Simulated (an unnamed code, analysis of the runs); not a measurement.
# Scatterers in a linear Pb chain, part 2 of 2

Wanted: T(E), conductance and thermopower of the chain with each of a few defects.

unnamed code; DFT PBE, plane waves, PAW; relaxation of a chain's period (the session's first sound run).

So far, transmission at the energy nearest the Fermi level, one spin: step 5 (the open system, 12 atoms, defect one Pb replaced by Cu) 1.95. Also conductance of the lead as this run defines it (G₀): step 3 (bands of the perfect wire) 3.00.

**7. Relaxing the junction, 13 atoms, defect Cl placed at the side, top site**

This step: DFT PBE, plane waves, PAW; relaxation of a junction in a chain, ends held (unnamed code).

System of this step: linear Pb chain, Cl placed at the side, top site. The cell holds 13 atoms: 12 Pb and 1 Cl. Its edges and angles: a = 7.500 Å, b = 7.500 Å, c = 35.029 Å, α = 90.0°, β = 90.0°, γ = 90.0°. Regions: held atoms, 7 atoms (7 Pb); free atoms, 6 atoms (5 Pb and 1 Cl). Vacuum lies along a and b. The structure's axis is c.

6 atoms at the defect are free to relax, while 7 stay where the perfect chain has them, so that the ends still repeat as a lead.

Contents of input.yaml:

```yaml
crystal:
  lattice:
    - [7.5, 0.0, 0.0]
    - [0.0, 7.5, 0.0]
    - [0.0, 0.0, 35.0287954349]
  atoms:
    - { symbol: Pb, position: [0.5, 0.5, 0.0] }
    - { symbol: Pb, position: [0.5, 0.5, 0.083333333] }
    - { symbol: Pb, position: [0.5, 0.5, 0.166666667] }
    - { symbol: Pb, position: [0.5, 0.5, 0.25] }
    - { symbol: Pb, position: [0.5, 0.5, 0.333333333] }
    - { symbol: Pb, position: [0.5, 0.5, 0.416666667] }
    - { symbol: Pb, position: [0.5, 0.5, 0.5] }
    - { symbol: Pb, position: [0.5, 0.5, 0.583333333] }
    - { symbol: Pb, position: [0.5, 0.5, 0.666666667] }
    - { symbol: Pb, position: [0.5, 0.5, 0.75] }
    - { symbol: Pb, position: [0.5, 0.5, 0.833333333] }
    - { symbol: Pb, position: [0.5, 0.5, 0.916666667] }
    - { symbol: Cl, position: [0.5, 0.820746667, 0.5] }
kpoints:
  mp_grid: { grid: [1, 1, 2] }
scf:
  occupations: { method: fermi_dirac, width: 0.05 }
hamiltonian:
  xc: pbe
relax:
  constraints: [{ sites: [0, 1, 2, 3, 9, 10, 11] }]
  f_tol: 0.03
  max_steps: 40
```

On the command line:

```sh
> dft run input.yaml --threads 4 --pin off --max-ram 8192MiB --backend cpu --events-out ev --progress --plain --runs-dir out
```

It took 48 s on 4 threads of Intel Xeon Platinum 8488C (Sapphire Rapids), shared host; peak memory 2.5 GiB.

This run has no spin polarisation although its electron count is odd.

The steps of the relaxation:

| step | energy less that of the first step (eV) | largest force component (eV/Å) |
| --- | --- | --- |
| 1 | 0.0000 | 1.9073 |
| 2 | -0.2756 | 0.1232 |
| 3 | -0.3684 | 0.1833 |
| 4 | -0.4619 | 0.1401 |
| 5 | -0.5259 | 0.0615 |
| 6 | -0.5439 | 0.0758 |
| 7 | -0.5649 | 0.0744 |
| 8 | -0.5705 | 0.1831 |
| 9 | -0.5771 | 0.0329 |
| 10 | -0.5772 | 0.0324 |
| 11 | -0.5793 | 0.0097 |
| 12 | -0.5806 | 0.0196 |
| 13 | -0.5813 | 0.0057 |

The run keeps the 4 symmetry operations that it works with, so distortions that break them were not tested.

The atoms that moved most (Å):

| atom | dx | dy | dz | length |
| --- | --- | --- | --- | --- |
| Pb9 | 0.000 | -0.830 | 0.081 | 0.834 |
| Pb5 | 0.000 | -0.830 | -0.081 | 0.834 |
| Pb7 | 0.000 | -0.548 | 0.000 | 0.548 |
| Cl13 | 0.000 | -0.338 | 0.000 | 0.338 |
| Pb8 | 0.000 | 0.201 | 0.239 | 0.312 |
| Pb6 | 0.000 | 0.201 | -0.239 | 0.312 |

Numbers from this step:

```
energy at zero smearing : -143942.7667 eV
```

The largest force component on a free atom ends at 0.006 eV/Å, under the limit of 0.03. Cl ends nearest to Pb at 2.62 Å. 3 atoms of the wire itself, hydrogen apart, moved by over 0.45 Å, up to 0.83 Å.

**8. The open system, 13 atoms, defect Cl placed at the side, top site**

This step: DFT PBE, plane waves, PAW; transmission of a junction in a chain (unnamed code).

The transmission is computed for this geometry in the same way.

Contents of input.yaml:

```yaml
crystal:
  lattice:
    - [7.5, 0.0, 0.0]
    - [0.0, 7.5, 0.0]
    - [0.0, 0.0, 35.0287954349]
  atoms:
    - { symbol: Pb, position: [0.5, 0.5, 0.0] }
    - { symbol: Pb, position: [0.5, 0.5, 0.083333333] }
    - { symbol: Pb, position: [0.5, 0.5, 0.166666667] }
    - { symbol: Pb, position: [0.5, 0.5, 0.25] }
    - { symbol: Pb, position: [0.5, 0.3892898482, 0.3310236081] }
    - { symbol: Pb, position: [0.5, 0.5267936485, 0.4098563595] }
    - { symbol: Pb, position: [0.5, 0.4269684888, 0.5] }
    - { symbol: Pb, position: [0.5, 0.5267936485, 0.5901436405] }
    - { symbol: Pb, position: [0.5, 0.3892898482, 0.6689763919] }
    - { symbol: Pb, position: [0.5, 0.5, 0.75] }
    - { symbol: Pb, position: [0.5, 0.5, 0.833333333] }
    - { symbol: Pb, position: [0.5, 0.5, 0.916666667] }
    - { symbol: Cl, position: [0.5, 0.7757107778, 0.5] }
kpoints:
  mp_grid: { grid: [1, 1, 4] }
scf:
  occupations: { method: fermi_dirac, width: 0.05 }
hamiltonian:
  xc: pbe
output:
  transmission:
    e_range: [-2, 2]
    de: 0.035
    kmesh: [1, 1]
    reduced_basis: true
    leads: [[11, 0]]
  dos: { projected: true, e_range: [-4, 3] }
  write_potential: true
  write_density: true
  volumetric_format: npy
```

The job ended after 31 s (4 threads; peak memory 2.6 GiB).

This step gave:

```
energy at zero smearing                                      : -143942.7723 eV
transmission at the energy nearest the Fermi level, one spin : 1.739
step of the lead's Hamiltonian                               : 8.2 meV
conductance of the junction                                  : 1.737 G₀
```

The transmission, one spin by energy, zero at the Fermi level:

energy (eV), transmission, one spin and a bar:
```
   -2.000       0.00 
   -1.895       0.01 
   -1.790       0.02 
   -1.685       0.04 #
   -1.615       0.06 #
   -1.510       0.16 ##
   -1.405       0.42 ######
   -1.300       0.91 ##############
   -1.265       1.00 ###############
   -1.195       0.88 #############
   -1.090       0.57 #########
   -0.985       0.42 ######
   -0.915       0.38 ######
   -0.810       0.40 ######
   -0.705       0.74 ###########
   -0.600       1.07 ################
   -0.495       1.19 ##################
   -0.390       1.34 ####################
   -0.285       1.52 #######################
   -0.215       1.62 #########################
   -0.110       1.71 ##########################
   -0.005       1.74 ##########################
    0.100       1.75 ###########################
    0.205       1.76 ###########################
    0.310       1.79 ###########################
    0.415       1.84 ############################
    0.485       1.88 #############################
    0.590       1.94 #############################
    0.695       1.97 ##############################
    0.765       1.97 ##############################
    0.800       1.97 ##############################
    0.905       1.96 ##############################
    1.010       1.93 #############################
    1.115       1.88 #############################
    1.185       1.85 ############################
    1.290       1.81 ############################
    1.395       1.76 ###########################
    1.500       1.71 ##########################
    1.605       1.66 #########################
    1.710       1.60 ########################
    1.815       1.53 #######################
    1.885       1.47 ######################
```

Table of open channels of the lead, one spin by energy, zero at the Fermi level:

| energy (eV) | open channels of the lead, one spin |
| --- | --- |
| -2.000 | 1 |
| -1.790 | 1 |
| -1.615 | 1 |
| -1.405 | 1 |
| -1.195 | 1 |
| -0.985 | 1 |
| -0.810 | 1 |
| -0.600 | 3 |
| -0.390 | 3 |
| -0.215 | 3 |
| -0.005 | 3 |
| 0.205 | 3 |
| 0.415 | 3 |
| 0.590 | 3 |
| 0.800 | 3 |
| 1.010 | 3 |
| 1.185 | 3 |
| 1.395 | 3 |
| 1.605 | 3 |
| 1.815 | 3 |

Projected DOS an atom over height of the atomic layer and energy from the Fermi level. Layers: Pb Pb Pb Pb Pb Pb PbCl Pb Pb Pb Pb Pb (hydrogen named only where alone); broadened by a Gaussian of 0.15 eV, since few k-points sample the long cell.

Values in states/eV, 22 rows by 12 columns, each cell a mean:
```
1.06 0.70 0.80 1.01 0.93 1.04 0.36 1.04 0.93 1.01 0.80 0.70
1.10 0.85 0.87 1.12 0.87 1.41 0.50 1.41 0.87 1.12 0.87 0.85
0.80 0.96 0.80 0.91 1.06 1.09 0.58 1.09 1.06 0.91 0.80 0.96
0.79 1.07 0.85 1.00 0.91 1.11 0.60 1.11 0.91 1.00 0.85 1.07
1.01 1.31 1.15 1.22 0.97 1.75 0.62 1.75 0.97 1.22 1.15 1.31
1.25 0.94 1.17 1.15 0.89 1.54 0.54 1.54 0.89 1.15 1.17 0.94
1.38 1.36 1.49 1.24 1.38 1.67 0.54 1.67 1.38 1.24 1.49 1.36
2.23 2.15 1.98 1.95 2.26 1.89 0.45 1.89 2.26 1.95 1.98 2.15
2.23 2.14 2.03 2.02 1.68 1.17 0.24 1.17 1.68 2.02 2.03 2.14
0.63 0.62 0.63 0.67 0.58 0.46 0.15 0.46 0.58 0.67 0.63 0.62
0.12 0.16 0.24 0.34 0.54 0.68 0.42 0.68 0.54 0.34 0.24 0.16
0.11 0.18 0.32 0.48 0.62 0.66 0.47 0.66 0.62 0.48 0.32 0.18
0.08 0.13 0.25 0.36 0.40 0.37 0.30 0.37 0.40 0.36 0.25 0.13
0.34 0.32 0.29 0.24 0.16 0.09 0.08 0.09 0.16 0.24 0.29 0.32
0.64 0.61 0.51 0.38 0.23 0.10 0.07 0.10 0.23 0.38 0.51 0.61
0.13 0.13 0.11 0.08 0.05 0.02 0.02 0.02 0.05 0.08 0.11 0.13
0.00 0.00 0.00 0.00 0.00 0.00 0.02 0.00 0.00 0.00 0.00 0.00
0.00 0.00 0.00 0.00 0.00 0.02 0.88 0.02 0.00 0.00 0.00 0.00
0.00 0.00 0.01 0.02 0.05 0.17 3.76 0.17 0.05 0.02 0.01 0.00
0.00 0.00 0.01 0.02 0.06 0.19 3.26 0.19 0.06 0.02 0.01 0.00
0.00 0.00 0.00 0.00 0.01 0.04 2.62 0.04 0.01 0.00 0.00 0.00
0.00 0.00 0.00 0.00 0.00 0.01 0.91 0.01 0.00 0.00 0.00 0.00
```
Columns: height of the atomic layer (Å) from 0 to 32.1 (not evenly spaced); rows upwards: energy from the Fermi level (eV) from -3.98 to 1.47.

The conductance is 1.74 G₀, with 3 channels a spin open in the lead. The lead's Hamiltonian steps by 8.2 meV, which the program lets pass, though it counts in the error estimate.

**9. Landauer integrals, 13 atoms**

This step: Landauer integrals over the computed T(E), interpolated linearly between its energies (analysis of the runs above).

Numbers from this step:

```
conductance at 300 K, interpolated from T(E) : 1.737 G₀
thermopower at 300 K                         : -0.7675 μV/K
Lorenz number over L0                        : 0.9951
```

T(E) held rigid; rough near sharp steps of T(E). Table of conductance at 300 K by shift of the leads' level:

| shift of the leads' level (eV) | conductance at 300 K (G₀) |
| --- | --- |
| -1.65 | 0.0519 |
| -1.55 | 0.122 |
| -1.40 | 0.462 |
| -1.30 | 0.849 |
| -1.20 | 0.867 |
| -1.10 | 0.613 |
| -0.95 | 0.401 |
| -0.85 | 0.394 |
| -0.75 | 0.568 |
| -0.65 | 0.966 |
| -0.50 | 1.19 |
| -0.40 | 1.33 |
| -0.30 | 1.49 |
| -0.15 | 1.67 |
| -0.05 | 1.72 |
| 0.05 | 1.74 |
| 0.15 | 1.75 |
| 0.30 | 1.79 |
| 0.40 | 1.84 |
| 0.50 | 1.89 |
| 0.65 | 1.95 |
| 0.75 | 1.97 |
| 0.85 | 1.97 |
| 0.95 | 1.94 |
| 1.10 | 1.89 |
| 1.20 | 1.83 |
| 1.30 | 1.79 |
| 1.40 | 1.75 |
| 1.55 | 1.68 |
| 1.65 | 1.63 |

T(E) held rigid; rough near sharp steps of T(E). Table of thermopower at 300 K by shift of the leads' level:

| shift of the leads' level (eV) | thermopower at 300 K (μV/K) |
| --- | --- |
| -1.6 | -64.9 |
| -1.4 | -58.0 |
| -1.2 | 15.7 |
| -1.0 | 18.3 |
| -0.8 | -28.0 |
| -0.6 | -10.7 |
| -0.4 | -8.63 |
| -0.2 | -4.83 |
| 0.0 | -0.768 |
| 0.2 | -0.819 |
| 0.4 | -2.11 |
| 0.6 | -1.44 |
| 0.8 | 0.177 |
| 1.0 | 1.29 |
| 1.2 | 2.95 |
| 1.4 | 1.87 |
| 1.6 | 2.25 |

The two levels move by half the bias each and T(E) is held rigid. The current from the zero-bias T(E) by bias:

| bias (V) | current from the zero-bias T(E) (μA) |
| --- | --- |
| 0.000 | 0 |
| 0.100 | 13.4 |
| 0.200 | 26.9 |
| 0.300 | 40.2 |
| 0.400 | 53.4 |
| 0.500 | 66.4 |
| 0.600 | 79.2 |
| 0.700 | 91.8 |
| 0.800 | 104 |
| 0.900 | 116 |
| 1.000 | 128 |
| 1.100 | 140 |
| 1.200 | 152 |
| 1.300 | 163 |
| 1.400 | 174 |
| 1.500 | 185 |
| 1.600 | 194 |
| 1.700 | 203 |
| 1.800 | 213 |
| 1.900 | 222 |
| 2.000 | 231 |

The thermopower is -0.768 μV/K. The Lorenz ratio is 1.00, where the Wiedemann-Franz law gives 1. Moving the level by up to 0.1 eV either way gives -2.3 to -0.38 μV/K.

**10. The same system on other settings**

This step: DFT PBE, plane waves, PAW; transmission of a junction in a chain; changed: output.transmission.e_range = [-0.5, 0.5], output.transmission.de = 0.05 (unnamed code).

System of this step: linear Pb chain, one Pb replaced by Cu. The cell holds 12 atoms: 11 Pb and 1 Cu. Cell: a = 7.500 Å, b = 7.500 Å, c = 34.777 Å, α = 90.0°, β = 90.0°, γ = 90.0°. Regions: held atoms, 7 atoms (7 Pb); free atoms, 5 atoms (4 Pb and 1 Cu). Vacuum lies along a and b. The structure's axis is c.

The atoms of the transmission run (one Pb replaced by Cu) are kept and the input is varied, to see whether the result depends on it. The ELF is not written this time.

Contents of input.yaml:

```yaml
crystal:
  lattice:
    - [7.5, 0.0, 0.0]
    - [0.0, 7.5, 0.0]
    - [0.0, 0.0, 34.7767954349]
  atoms:
    - { symbol: Pb, position: [0.5, 0.5, 0.0] }
    - { symbol: Pb, position: [0.5, 0.5, 0.083937184] }
    - { symbol: Pb, position: [0.5, 0.5, 0.167874369] }
    - { symbol: Pb, position: [0.5, 0.5, 0.251811553] }
    - { symbol: Pb, position: [0.5, 0.5, 0.3395921922] }
    - { symbol: Pb, position: [0.5, 0.5, 0.4234645279] }
    - { symbol: Cu, position: [0.5, 0.5, 0.5] }
    - { symbol: Pb, position: [0.5, 0.5, 0.5765354721] }
    - { symbol: Pb, position: [0.5, 0.5, 0.6604078078] }
    - { symbol: Pb, position: [0.5, 0.5, 0.748188447] }
    - { symbol: Pb, position: [0.5, 0.5, 0.832125631] }
    - { symbol: Pb, position: [0.5, 0.5, 0.916062816] }
kpoints:
  mp_grid: { grid: [1, 1, 4] }
scf:
  occupations: { method: fermi_dirac, width: 0.05 }
hamiltonian:
  xc: pbe
output:
  transmission:
    e_range: [-0.5, 0.5]
    de: 0.05
    kmesh: [1, 1]
    reduced_basis: true
    leads: [[11, 0]]
  dos: { projected: true, e_range: [-4, 3] }
  write_potential: true
  write_density: true
  volumetric_format: npy
```

Elapsed: 18 s, on 4 threads; peak memory 3.3 GiB; 65 s of CPU time.

This step gave:

```
energy at zero smearing                                      : -137579.1417 eV
transmission at the energy nearest the Fermi level, one spin : 1.948
step of the lead's Hamiltonian                               : 68.4 meV
```

The transmission, one spin by energy, zero at the Fermi level:

| energy (eV) | transmission, one spin |
| --- | --- |
| -0.500 | 0.979 |
| -0.450 | 1.05 |
| -0.400 | 1.13 |
| -0.350 | 1.22 |
| -0.300 | 1.34 |
| -0.250 | 1.49 |
| -0.200 | 1.67 |
| -0.150 | 1.83 |
| -0.100 | 1.95 |
| -0.050 | 1.99 |
| 0.000 | 1.95 |
| 0.050 | 1.85 |
| 0.100 | 1.72 |
| 0.150 | 1.59 |
| 0.200 | 1.47 |
| 0.250 | 1.37 |
| 0.300 | 1.30 |
| 0.350 | 1.24 |
| 0.400 | 1.20 |
| 0.450 | 1.17 |
| 0.500 | 1.15 |

The open channels of the lead, one spin stays at 3 for energy from -0.5 to 0.5 eV.

It took 18 s against 33 s for the run it varies; the program gives no conductance for this window, step and temperature, so that result is lost.

The two runs compared:

| quantity | this run | the run it varies | difference |
| --- | --- | --- | --- |
| transmission at the energy nearest the Fermi level, one spin | 1.9479 | 1.9549 | -0.00702 |

**11. Results**

```yaml
conductance_of_the_perfect_wire: 3.00 G₀
conductance_one_pb_replaced_by_cu: 1.92 G₀
thermopower_one_pb_replaced_by_cu: 4.49 μV/K
conductance_cl_placed_at_the_side_top_site: 1.74 G₀
thermopower_cl_placed_at_the_side_top_site: -0.768 μV/K
```

In words: The lowest conductance comes with Cl placed at the side, top site (1.74 G₀) and the highest with one Pb replaced by Cu (1.92 G₀); the error terms are large enough to blur that order. With one Pb replaced by Cu, 64 % of the conductance of that run's own lead (3.00 G₀) is left. With Cl placed at the side, top site, 58 % of the conductance of that run's own lead (3.00 G₀) is left. Transport is coherent and elastic here: the atoms are frozen, so scattering by vibrations plays no part. With Cl placed at the side, top site several atoms of the wire itself moved far in the relaxation, so the changed stretch between the held leads may scatter as well as the defect. Adsorbates are named by the site where they were placed; the distances after each relaxation show where they ended. Spin-orbit coupling is left out, which matters for the bands of heavy atoms. In 2 runs the program finds the step of the lead's Hamiltonian too large, so longer leads may change the transmission. The box is narrow for bonds this long, so the chain feels its sideways images. One term of the program's error estimate for a conductance, of a junction or of the perfect wire, reaches 10 % in this session. A cell with an odd number of electrons ran without spin; a level of the scatterer near the Fermi level could split if spin were allowed. The program marked the mesh across the current as unconverged: one point across may be too few, as where atoms come near their images or a face has no vacuum. The lead's cell of one atom keeps the chain straight and evenly spaced; a zigzag or dimerised form may lie lower.

[Logs are printed without paths, hosts, clocks, repeated set-up lines and the standing remarks that a program may print on its own settings, such as how far it seeks lower states.]

[Hosts, paths, dates, database ids (printed as entryN), source tags and the programs' standing remarks are cut or masked in the printed files.]
